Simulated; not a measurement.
# Simulated STM of Fe(110)-(2x1)-Ge, longbridge site

Aim: Tersoff-Hamann images and vacuum spectra of Fe(110)-(2x1)-Ge, longbridge site.

Main program and level: unnamed code; plane-wave DFT, LDA, built-in PAW, in the first sound run; inputs show where later runs differ.

**1. The starting structure**

The cell holds 9 atoms: 8 Fe and 1 Ge. Its edges and angles: a = 4.971 Å, b = 2.485 Å, c = 25.220 Å, α = 90.0°, β = 90.0°, γ = 70.5°. Vacuum lies along c.

**2. Relaxing the slab**

The structure is relaxed first, because levels and dipoles at a surface follow the positions of the outer atoms.

input.yaml

```yaml
crystal:
  lattice:
    - [4.9709858177, 0.0, 0.0]
    - [0.8284976363, 2.3433451873, 0.0]
    - [0.0, 0.0, 25.2201347418]
  atoms:
    - { symbol: Fe, position: [0.0, 0.0, 0.3370322993], spin: 2.5 }
    - { symbol: Fe, position: [0.5, 0.0, 0.3370322993], spin: 2.5 }
    - { symbol: Fe, position: [0.25, 0.5, 0.4174996117], spin: 2.5 }
    - { symbol: Fe, position: [0.75, 0.5, 0.4174996117], spin: 2.5 }
    - { symbol: Fe, position: [0.0, 0.0, 0.4979669241], spin: 2.5 }
    - { symbol: Fe, position: [0.5, 0.0, 0.4979669241], spin: 2.5 }
    - { symbol: Fe, position: [0.25, 0.5, 0.5784342366], spin: 2.5 }
    - { symbol: Fe, position: [0.75, 0.5, 0.5784342366], spin: 2.5 }
    - { symbol: Ge, position: [0.0, 0.0, 0.6629677007] }
magnetization:
  spin_polarized: true
kpoints:
  mp_grid: { grid: [6, 12, 1] }
hamiltonian:
  xc: lda
scf:
  occupations: { method: fermi_dirac, width: 0.1 }
  convergence: { dr2_threshold: 1.0e-08 }
efield:
  axis: 3
  dipole_correction: true
  ramp_position: 0.97
  ramp_width: 0.06
relax:
  f_tol: 0.015
  max_steps: 90
  constraints: [{ sites: [0, 1, 2, 3] }]
output:
  write_potential: true
  write_density: true
  volumetric_format: npy
```

On the command line:

```sh
dft run input.yaml --threads 4 --pin off --max-ram 6144MiB --backend cpu --events-out ev --progress --plain --runs-dir out
```

Numbers of over 12 decimals in the logs are rounded to 6 here.

What it wrote:

```text
Engine: dft, aarch64-unknown-linux-gnu
Pseudopotentials: kind: paw
Pseudopotential: Fe, paw, valence charge 16, recommended cutoff 420 eV (normal), Fe.paw
Pseudopotential: Ge, paw, valence charge 14, recommended cutoff 420 eV (normal), Ge.paw
Functional definition: SPW92
  exchange = slater_x
  correlation = pw_c
Crystal: 9 atoms, lattice volume = 293.783 Å³
Basis set: ecut = 420 eV, 5731 PW (Γ)
Bands: 98, of which v1, the nominal top of the filled ones, is band 71 counted from 1 (70 counted from 0)
Symmetry: 2 space group operations
k-points: 38 of 72
Non-local potential: Fe, projectors of the file, l = 0: 3, l = 1: 2, l = 2: 3, l = 3: 1
Non-local potential: Ge, projectors of the file, l = 0: 2, l = 1: 2, l = 2: 3, l = 3: 1
PAW form: soft (Blöchl's): semilocal exchange-correlation on the pseudo side does not see the compensation charge
PAW frozen core: Fe, regenerated for the run's functional, and the local potential with it (the file was generated under x = pbe(κ = 0.804, μ = 0.219515), c = pbe(β = 0.066725))
PAW frozen core: Ge, regenerated for the run's functional, and the local potential with it (the file was generated under x = pbe(κ = 0.804, μ = 0.219515), c = pbe(β = 0.066725))
PAW one-centre angular grid: Fe, 590 points (default); XC on 64 Gauss nodes
PAW one-centre angular grid: Ge, 590 points (default); XC on 64 Gauss nodes
Initial density: superposition of atomic densities (neutral atoms: chi_scale 0, normalization atom)
Starting moments: Σ|m| = 20 μB on 8 of 9 sites
Initial wavefunctions: pseudopotential atomic-orbital guess
Functional: x = slater, c = lda
SCF iter   1: F=—  HF=-39570.176640 eV  |F-HF|=—  |Δ(HF+E_count)|=         —  Δρ=3.96e-2 (↑2.18e-2 ↓3.96e-2)  dr2=2.71e1  dr2_m=6.48e-1  M=18.637 μB ∫|m|=18.945 μB  β_m=1.00  ethr=3.10e-3  p=-0.000 e·Å  D=-1.85e-6 V/Å  ΔV_dip=0.00 eV  dr2_dipole=1.63e0  V_vac-E_F(+/−)=7.74/7.74 eV  ⟨swp⟩=9.8  Hψ=37561  notcnv=0  defer=277
Mixer restart at iter 1: flushing history
efield: sawtooth ramp at fractional position 0.9700 (set: `efield.ramp_position`, or a place that a band, a saddle search or an elastic batch's reference lends), width 0.0600; the density the first Hamiltonian is built on has a dipole p = -0.000 e·Å; the dipole correction subtracts the counter field D = -1.85e-6 V/Å, which shifts the + side's vacuum level by +0.00 eV against the − side's; the planar-averaged density in the ramp window peaks in size at 2.0e-5 e/Å³
preconditioner: auto → LDOS  [metal: Δε(μ)=0.011 eV  Ē_g=9.364 eV  σ=0.100 eV  W_gap=0.03  n_scr=52 (ndim 8)  ℏωp=19.1 eV  f_vac=0.552  D(μ)=9.52/eV (n_scr^D=52)]
spin=Collinear: LDOS preconditioning applied to the charge; magnetization (m = ρ↑ − ρ↓) channel mixes plain (no charge-response kernel on spin).
SCF iter   2: F=—  HF=-39566.463392 eV  |F-HF|=—  |Δ(HF+E_count)|=    3.71e0  Δρ=1.33e-2 (↑1.33e-2 ↓7.60e-3)  dr2=3.27e0  dr2_m=1.62e-1  M=18.760 μB ∫|m|=19.355 μB  β_m=0.32  ethr=3.10e-3  p=0.019 e·Å  D=1.15e-2 V/Å  ΔV_dip=-0.29 eV  dr2_dipole=2.80e-1  V_vac-E_F(+/−)=6.36/6.65 eV  ⟨swp⟩=3.0  Hψ=14561  notcnv=0  defer=585
density mixer auto → msr1: a metal under ldos (density of states about μ 2.55 of a free-electron gas's, 52 screened modes)
SCF iter   3: F=—  HF=-39568.589056 eV  |F-HF|=—  |Δ(HF+E_count)|=    2.13e0  Δρ=6.40e-3 (↑6.40e-3 ↓3.79e-3)  dr2=3.31e-1  dr2_m=4.02e-2  M=18.664 μB ∫|m|=19.316 μB  β_m=0.43  ethr=2.30e-3  p=0.031 e·Å  D=1.91e-2 V/Å  ΔV_dip=-0.48 eV  dr2_dipole=8.12e-3  V_vac-E_F(+/−)=5.53/6.01 eV  ⟨swp⟩=2.4  Hψ=9727  notcnv=0  defer=593
SCF iter   4: F=—  HF=-39570.277726 eV  |F-HF|=—  |Δ(HF+E_count)|=    1.69e0  Δρ=3.40e-3 (↑3.40e-3 ↓2.90e-3)  dr2=1.70e-1  dr2_m=1.60e-2  M=18.677 μB ∫|m|=19.359 μB  β_m=0.61  ethr=2.33e-4  p=0.038 e·Å  D=2.35e-2 V/Å  ΔV_dip=-0.59 eV  dr2_dipole=4.26e-2  V_vac-E_F(+/−)=4.89/5.48 eV  ⟨swp⟩=3.3  Hψ=15296  notcnv=0  defer=599
SCF iter   5: F=—  HF=-39570.756128 eV  |F-HF|=—  |Δ(HF+E_count)|=         —  Δρ=5.96e-3 (↑5.96e-3 ↓3.26e-3)  dr2=7.52e-2  dr2_m=4.55e-2  M=18.991 μB ∫|m|=19.666 μB  β_m=0.61  ethr=1.20e-4  p=0.031 e·Å  D=1.91e-2 V/Å  ΔV_dip=-0.48 eV  dr2_dipole=1.25e-2  V_vac-E_F(+/−)=4.80/5.29 eV  ⟨swp⟩=1.9  Hψ=9249  notcnv=0  defer=598
SCF iter   6: F=—  HF=-39570.831380 eV  |F-HF|=—  |Δ(HF+E_count)|=   7.53e-2  Δρ=1.94e-3 (↑1.94e-3 ↓1.37e-3)  dr2=1.30e-2  dr2_m=4.91e-3  M=18.939 μB ∫|m|=19.611 μB  β_m=0.69  ethr=5.30e-5  p=0.026 e·Å  D=1.60e-2 V/Å  ΔV_dip=-0.40 eV  dr2_dipole=2.63e-3  V_vac-E_F(+/−)=4.77/5.18 eV  ⟨swp⟩=2.4  Hψ=12786  notcnv=0  defer=593
SCF iter   7: F=—  HF=-39570.832426 eV  |F-HF|=—  |Δ(HF+E_count)|=   1.05e-3  Δρ=1.70e-3 (↑1.70e-3 ↓6.07e-4)  dr2=8.12e-3  dr2_m=2.11e-3  M=18.934 μB ∫|m|=19.609 μB  β_m=0.58  ethr=9.12e-6  p=0.025 e·Å  D=1.52e-2 V/Å  ΔV_dip=-0.38 eV  dr2_dipole=6.67e-4  V_vac-E_F(+/−)=4.76/5.14 eV  ⟨swp⟩=2.9  Hψ=15019  notcnv=0  defer=594
SCF iter   8: F=—  HF=-39570.832823 eV  |F-HF|=—  |Δ(HF+E_count)|=   3.96e-4  Δρ=1.45e-4 (↑1.12e-4 ↓1.45e-4)  dr2=1.54e-4  dr2_m=1.35e-5  M=18.923 μB ∫|m|=19.602 μB  β_m=0.56  ethr=5.72e-6  p=0.022 e·Å  D=1.36e-2 V/Å  ΔV_dip=-0.34 eV  dr2_dipole=7.04e-6  V_vac-E_F(+/−)=4.76/5.11 eV  ⟨swp⟩=2.2  Hψ=11261  notcnv=0  defer=594
SCF iter   9: F=—  HF=-39570.832827 eV  |F-HF|=—  |Δ(HF+E_count)|=   4.17e-6  Δρ=1.52e-4 (↑1.52e-4 ↓4.94e-5)  dr2=5.64e-5  dr2_m=2.06e-5  M=18.924 μB ∫|m|=19.604 μB  β_m=0.54  ethr=1.09e-7  p=0.022 e·Å  D=1.33e-2 V/Å  ΔV_dip=-0.33 eV  dr2_dipole=7.27e-6  V_vac-E_F(+/−)=4.76/5.10 eV  ⟨swp⟩=2.9  Hψ=14344  notcnv=0  defer=594
SCF iter  10: F=—  HF=-39570.832821 eV  |F-HF|=—  |Δ(HF+E_count)|=   5.99e-6  Δρ=4.97e-5 (↑4.97e-5 ↓3.12e-5)  dr2=1.49e-5  dr2_m=3.41e-6  M=18.922 μB ∫|m|=19.603 μB  β_m=0.52  ethr=3.97e-8  p=0.021 e·Å  D=1.30e-2 V/Å  ΔV_dip=-0.33 eV  dr2_dipole=1.06e-6  V_vac-E_F(+/−)=4.76/5.09 eV  ⟨swp⟩=2.1  Hψ=10098  notcnv=0  defer=594
SCF iter  11: F=—  HF=-39570.832820 eV  |F-HF|=—  |Δ(HF+E_count)|=   5.73e-7  Δρ=4.12e-5 (↑4.12e-5 ↓1.37e-5)  dr2=4.63e-6  dr2_m=1.33e-6  M=18.921 μB ∫|m|=19.602 μB  β_m=0.48  ethr=1.05e-8  p=0.021 e·Å  D=1.28e-2 V/Å  ΔV_dip=-0.32 eV  dr2_dipole=2.69e-7  V_vac-E_F(+/−)=4.76/5.08 eV  ⟨swp⟩=2.0  Hψ=9812  notcnv=0  defer=594
SCF iter  12: F=—  HF=-39570.832822 eV  |F-HF|=—  |Δ(HF+E_count)|=   1.52e-6  Δρ=1.31e-5 (↑1.31e-5 ↓7.35e-6)  dr2=5.10e-7  dr2_m=2.22e-7  M=18.921 μB ∫|m|=19.602 μB  β_m=0.74  ethr=3.26e-9  p=0.021 e·Å  D=1.27e-2 V/Å  ΔV_dip=-0.32 eV  dr2_dipole=1.80e-7  V_vac-E_F(+/−)=4.76/5.08 eV  ⟨swp⟩=2.3  Hψ=10609  notcnv=0  defer=594
[...]
spin=Collinear: LDOS preconditioning applied to the charge; magnetization (m = ρ↑ − ρ↓) channel mixes plain (no charge-response kernel on spin).
SCF iter   2: F=—  HF=-39571.394347 eV  |F-HF|=—  |Δ(HF+E_count)|=   1.45e-4  Δρ=9.49e-5 (↑9.49e-5 ↓8.85e-5)  dr2=5.07e-5  dr2_m=1.18e-6  M=17.851 μB ∫|m|=18.450 μB  β_m=0.33  ethr=1.53e-7  p=0.011 e·Å  D=7.01e-3 V/Å  ΔV_dip=-0.18 eV  dr2_dipole=6.54e-6  V_vac-E_F(+/−)=4.90/5.07 eV  ⟨swp⟩=2.0  Hψ=11127  notcnv=0  defer=614
density mixer auto → msr1: a metal under ldos (density of states about μ 2.53 of a free-electron gas's, 52 screened modes)
SCF iter   3: F=—  HF=-39571.394351 eV  |F-HF|=—  |Δ(HF+E_count)|=   3.82e-6  Δρ=5.52e-5 (↑5.52e-5 ↓4.56e-5)  dr2=2.25e-5  dr2_m=1.39e-6  M=17.850 μB ∫|m|=18.450 μB  β_m=0.53  ethr=3.57e-8  p=0.011 e·Å  D=7.00e-3 V/Å  ΔV_dip=-0.18 eV  dr2_dipole=5.23e-6  V_vac-E_F(+/−)=4.90/5.07 eV  ⟨swp⟩=2.0  Hψ=10752  notcnv=0  defer=614
SCF iter   4: F=—  HF=-39571.394360 eV  |F-HF|=—  |Δ(HF+E_count)|=   9.58e-6  Δρ=1.80e-5 (↑1.80e-5 ↓1.17e-5)  dr2=3.64e-6  dr2_m=2.67e-7  M=17.850 μB ∫|m|=18.450 μB  β_m=0.59  ethr=1.59e-8  p=0.011 e·Å  D=7.03e-3 V/Å  ΔV_dip=-0.18 eV  dr2_dipole=8.97e-7  V_vac-E_F(+/−)=4.89/5.07 eV  ⟨swp⟩=2.0  Hψ=10776  notcnv=0  defer=614
SCF iter   5: F=—  HF=-39571.394362 eV  |F-HF|=—  |Δ(HF+E_count)|=   1.82e-6  Δρ=1.75e-5 (↑1.75e-5 ↓8.61e-6)  dr2=5.81e-7  dr2_m=3.52e-7  M=17.850 μB ∫|m|=18.450 μB  β_m=0.56  ethr=2.57e-9  p=0.011 e·Å  D=7.05e-3 V/Å  ΔV_dip=-0.18 eV  dr2_dipole=3.48e-8  V_vac-E_F(+/−)=4.89/5.07 eV  ⟨swp⟩=2.2  Hψ=12809  notcnv=0  defer=614
SCF iter   6: F=—  HF=-39571.394362 eV  |F-HF|=—  |Δ(HF+E_count)|=   5.26e-8  Δρ=6.71e-6 (↑6.71e-6 ↓4.95e-6)  dr2=1.25e-7  dr2_m=7.51e-8  M=17.851 μB ∫|m|=18.450 μB  β_m=0.63  ethr=4.09e-10  p=0.011 e·Å  D=7.05e-3 V/Å  ΔV_dip=-0.18 eV  dr2_dipole=1.37e-8  V_vac-E_F(+/−)=4.89/5.07 eV  ⟨swp⟩=3.1  Hψ=13921  notcnv=0  defer=614
SCF iter   7: F=—  HF=-39571.394362 eV  |F-HF|=—  |Δ(HF+E_count)|=   6.86e-8  Δρ=3.14e-6 (↑3.14e-6 ↓2.08e-6)  dr2=4.70e-8  dr2_m=1.24e-8  M=17.850 μB ∫|m|=18.450 μB  β_m=0.62  ethr=8.82e-11  p=0.011 e·Å  D=7.06e-3 V/Å  ΔV_dip=-0.18 eV  dr2_dipole=8.93e-9  V_vac-E_F(+/−)=4.89/5.07 eV  ⟨swp⟩=2.5  Hψ=11805  notcnv=0  defer=614
SCF iter   8: F=—  HF=-39571.394362 eV  |F-HF|=—  |Δ(HF+E_count)|=   2.53e-9  Δρ=2.02e-6 (↑2.02e-6 ↓9.60e-7)  dr2=1.27e-8  dr2_m=4.92e-9  M=17.851 μB ∫|m|=18.450 μB  β_m=0.54  ethr=3.31e-11  p=0.011 e·Å  D=7.06e-3 V/Å  ΔV_dip=-0.18 eV  dr2_dipole=1.21e-9  V_vac-E_F(+/−)=4.89/5.07 eV  ⟨swp⟩=2.4  Hψ=11664  notcnv=0  defer=614
SCF iter   9: F=—  HF=-39571.394362 eV  |F-HF|=—  |Δ(HF+E_count)|=   1.69e-9  Δρ=5.98e-7 (↑5.98e-7 ↓3.79e-7)  dr2=2.29e-9  dr2_m=5.55e-10  M=17.851 μB ∫|m|=18.450 μB  β_m=0.57  ethr=8.92e-12  p=0.011 e·Å  D=7.06e-3 V/Å  ΔV_dip=-0.18 eV  dr2_dipole=7.50e-10  V_vac-E_F(+/−)=4.89/5.07 eV  ⟨swp⟩=2.4  Hψ=11377  notcnv=0  defer=614
SCF iter  10: F=-39571.394362 eV  HF=-39571.394362 eV  |F-HF|=1.62e-9  |Δ(HF+E_count)|=  2.91e-11  Δρ=3.04e-7 (↑3.04e-7 ↓3.00e-7)  dr2=1.57e-9  dr2_m=4.80e-11  M=17.851 μB ∫|m|=18.450 μB  ethr=1.62e-12  p=0.011 e·Å  D=7.06e-3 V/Å  ΔV_dip=-0.18 eV  dr2_dipole=1.76e-11  V_vac-E_F(+/−)=4.89/5.07 eV  ⟨swp⟩=6.4  Hψ=41903  notcnv=0
SCF 6 converged in 10 iterations: F = -39571.394362 eV  dr2 = 1.57e-9
relax step   6: F+E_penalty+E_count = -39571.39436221 eV  Δ(F+E_penalty+E_count) = -3.630e-4 eV  max|allowed force component| = 5.055e-3 eV/Å  Δτ_max = 0.0050 Å  (10 SCF iters, accepted)
NSCF: frozen V_eff on 38 k-points
the band table was solved once a step of the walk had ended and its energy, with any forces and stress, was formed, with the checks that follow a solve (38459 applications of the Hamiltonian). They found nothing against the state; the energy, forces and stress were not computed again (output.eigenvalues in the input reference)
WARN: The output density's exchange-correlation potential varies sharply where the density is thin. Do not read a vacuum level from v_tot or v_xc, or from such a field of the output density. On a cell that repeats whose density bears no net charge and no dipole along the vacuum's axis use v_es (v_loc + v_h of the components); under efield.dipole_correction with no amplitude use v_es + v_field, which holds any externa [...]
SCF converged after 10 iterations
Magnetization: 17.8505 μB (79.9253 up, 62.0747 down)
Absolute magnetization: 18.4521 μB (∫|ρ↑−ρ↓|, with the PAW one-centre terms)
Spin contamination: 0.2777 ħ² per cell (⟨S²⟩ above its minimum at these occupations)
Per-site moments (μB) at R_I (Å): [(2.562272, 1.025266), (2.557497, 1.025266), (2.220132, 0.969490), (2.220132, 0.969490), (2.130598, 0.985370), (2.136674, 0.958320), (1.947674, 0.958320), (1.947674, 0.958320), (-0.046264, 0.973669)]
Free energy (F): -39571.394362 eV
Harris-Foulkes:  -39571.394362 eV  (|F-HF|=1.62e-9)
Internal energy: -39571.084695 eV  (E = F + TS)
E sigma→0 (E₀):  -39571.239529 eV
Entropy (-TS):   -0.309667 eV (-34.407 meV/atom)
Fermi energy:    3.235825 eV
Dipole field:    D = 0.007063 V/Å  (p = 0.011468 e·Å, saw-weighted, corrected)
Work function:   Φ+ = 4.8934 eV   Φ− = 5.0716 eV
Levels:          The Fermi level and band energies are counted from a zero that moves with the ramp; work functions are not
--- Per-component energies (eV) ---
  E_band       = -3843.530073
  E_kinetic    = 2919.315540
  E_local      = -304800.119901  (includes V_loc(G=0)·N_el)
  E_nonlocal   = 2208.805492
  E_hartree    = 149906.220703
  E_xc         = -1008.181605
  E_vxc        = -1272.476780  (∫ρ·V_xc dr)
  E_paw        = -12390.230240  (= ΣΔE_a)
  E_vpaw       = -2712.232817  (= ΣTr[D̂ρ^β])
  E_aug_tail   = 0.006766  (compensation charges beyond the density's cutoff)
  E_efield     = 0.000041  (sawtooth field / dipole correction)
  E_vefield    = 0.721333  (∫n·V_field dr)
  E_ewald      = 123587.977897
  E_core_change = 5.120612  (= ΣΔE_core)
  E_smearing   = -0.309667  (= −TS)
  E_closure    = 0.000000  (closes the sum)
  Σ components = -39571.394362   (vs F -39571.394362, Δ=0.00e0)
--- Forces (eV/Å), atoms counted from 1 ---
  atom   1  Fe     0.00000000     0.00000000     0.89430872
  atom   2  Fe     0.00000000    -0.00000000     0.86657689
  atom   3  Fe    -0.05753968     0.06156285    -0.88090759
  atom   4  Fe     0.05753968    -0.06156285    -0.88090759
  atom   5  Fe     0.00000000     0.00000000     0.00013189
  atom   6  Fe    -0.00000000     0.00000000    -0.00197864
  atom   7  Fe    -0.00084122    -0.00505462     0.00325301
  atom   8  Fe     0.00084122     0.00505462     0.00325301
  atom   9  Ge    -0.00000000     0.00000000    -0.00416429
  max |Σ_I F_I| component: 4.35e-4 eV/Å
--- Band table (eV; the first three rows and the last of 76) ---
  k-point 0 ↑: bands = [... 67 lower, 2.1452, 2.1511, 2.1763, 2.1903, 2.2201, 2.2206, 2.3030, 2.3325, ... 23 higher]
  k-point 1 ↑: bands = [... 67 lower, 2.0336, 2.0677, 2.1547, 2.1609, 2.1785, 2.2065, 2.2595, 2.2861, ... 23 higher]
  k-point 2 ↑: bands = [... 67 lower, 1.9280, 2.0288, 2.0679, 2.1299, 2.1609, 2.2305, 2.2699, 2.3278, ... 23 higher]
  k-point 37 ↓: bands = [... 67 lower, 4.2057, 4.2626, 4.3396, 4.4470, 4.6959, 4.6992, 4.9448, 5.0067, ... 23 higher]
--- Relaxed structure (6 steps of the walk, 6 accepted, 0 SCFs on fresh bases) ---
  F+E_penalty+E_count = -39571.39436221 eV   max|allowed force component| = 5.055e-3 eV/Å
  atoms:
    - { symbol: Fe, position: [0.0, 0.0, 0.337032] }
    - { symbol: Fe, position: [0.5, 0.0, 0.337032] }
    - { symbol: Fe, position: [0.25, 0.500000, 0.4174996117] }
    - { symbol: Fe, position: [0.75, 0.500000, 0.4174996117] }
    - { symbol: Fe, position: [-2.672865372202885e-18, 0, 0.493222] }
    - { symbol: Fe, position: [0.5, 0, 0.491303] }
    - { symbol: Fe, position: [0.262655, 0.463422, 0.566374] }
    - { symbol: Fe, position: [0.737345, 0.536578, 0.566374] }
    - { symbol: Ge, position: [-1.4151162004122586e-17, 0, 0.637844] }
```

It took 10 min on 4 threads of Arm Neoverse V1, shared host; peak memory 1.8 GiB; 39 min of CPU time.

Step by step:

```
step  energy less that of the first step (eV)  largest force component (eV/Å)
   1                                   0.0000                          1.3862
   2                                  -0.2664                          0.9804
   3                                  -0.4527                          0.4391
   4                                  -0.5568                          0.1084
   5                                  -0.5612                          0.0455
   6                                  -0.5615                          0.0051
```

Forces are held to the 2 operations that the run works with; a distortion that breaks them can't arise in this run.

The atoms that moved most (Å):

| atom | dx | dy | dz | length |
| --- | --- | --- | --- | --- |
| Ge9 | 0.000 | 0.000 | -0.634 | 0.634 |
| Fe8 | -0.033 | 0.086 | -0.304 | 0.318 |
| Fe7 | 0.033 | -0.086 | -0.304 | 0.318 |
| Fe6 | 0.000 | 0.000 | -0.168 | 0.168 |
| Fe5 | 0.000 | 0.000 | -0.120 | 0.120 |

This step gave:

| Item | Value |
| --- | --- |
| energy at zero smearing | -39571.2395 eV |
| total moment | 17.85 μB |
| work function, upper face | 4.893 eV |
| work function, lower face | 5.072 eV |
| dipole along the normal | 0.01147 e·Å |
| step between the vacuum levels | -0.1781 eV |

Site moment by atom:

```
atom  site moment (μB)
 Fe1              2.56
 Fe2              2.56
 Fe3              2.22
 Fe4              2.22
 Fe5              2.13
 Fe6              2.14
 Fe7              1.95
 Fe8              1.95
 Ge9             -0.05
```

The relaxation took 6 steps and lowered the energy by 0.56 eV; the largest force on the free atoms ends at 0.0051 eV/Å.

The work function of the upper face is 4.89 eV.

[end of part 1 of 3]

[Logs are printed without paths, hosts, clocks, repeated set-up lines and the standing remarks that a program may print on its own settings, such as how far it seeks lower states.]

[Hosts, paths, dates, database ids (printed as entryN), source tags and the programs' standing remarks are cut or masked in the printed files.]
